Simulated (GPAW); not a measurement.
SnTe (honeycomb monolayer), treated twice.

The cell holds 2 atoms: 1 Sn and 1 Te. Cell: a = 4.175 Å, b = 4.175 Å, c = 11.400 Å, α = 90.0°, β = 90.0°, γ = 120.0°. Vacuum lies along c.

```xyz
2
Lattice="4.1750 0.0000 0.0000 -2.0875 3.6157 0.0000 0.0000 0.0000 11.4000" Properties=species:S:1:pos:R:3
Sn    0.0000    2.4105    4.8575
Te    2.0875    1.2052    6.5435
```

The structure was relaxed with PBE. The runs that relaxed it are not among those shown. Spin-orbit coupling is left out unless a run names it.

The first (GPAW, one-shot HSE06 on PBE, PAW, 6×6×1 mesh, static) moved the gap on the mesh from 1.91 eV to 2.45 eV.

What gap does the second give (GPAW, one-shot PBE0 on PBE, PAW, 6×6×1 mesh, static)?

3.12 eV, that is +0.68 eV from the first. A hybrid holds a fixed share of exchange, and no screening is computed.

Measured cost of this study's runs, whether or not they are used above (GPAW, SnTe, 2 atoms, cutoff 450 eV), all on 8 MPI ranks of Arm Neoverse V1, shared host:

| run | level | k-mesh | wall time |
| --- | --- | --- | --- |
| SCF | PBE | 9×9×1 | 5.7 s |
| hybrid levels | HSE06 on PBE | 6×6×1 | 3.3 s |
| hybrid levels | PBE0 on PBE | 6×6×1 | 3.6 s |

Each time is that of one step. Some steps read the files of earlier runs, which need not all be listed here.

[Paths, hosts, dates, memory and timing lines, banners, echoed tables and standing remarks are left out of the program output.]

[Logs are printed without paths, hosts, clocks, repeated set-up lines and the standing remarks that a program may print on its own settings, such as how far it seeks lower states.]

[Runs of the session that timed out or met a known fault of the program may be left out.]

[Hosts, paths, dates, database ids (printed as entryN), source tags and the programs' standing remarks are cut or masked in the printed files.]
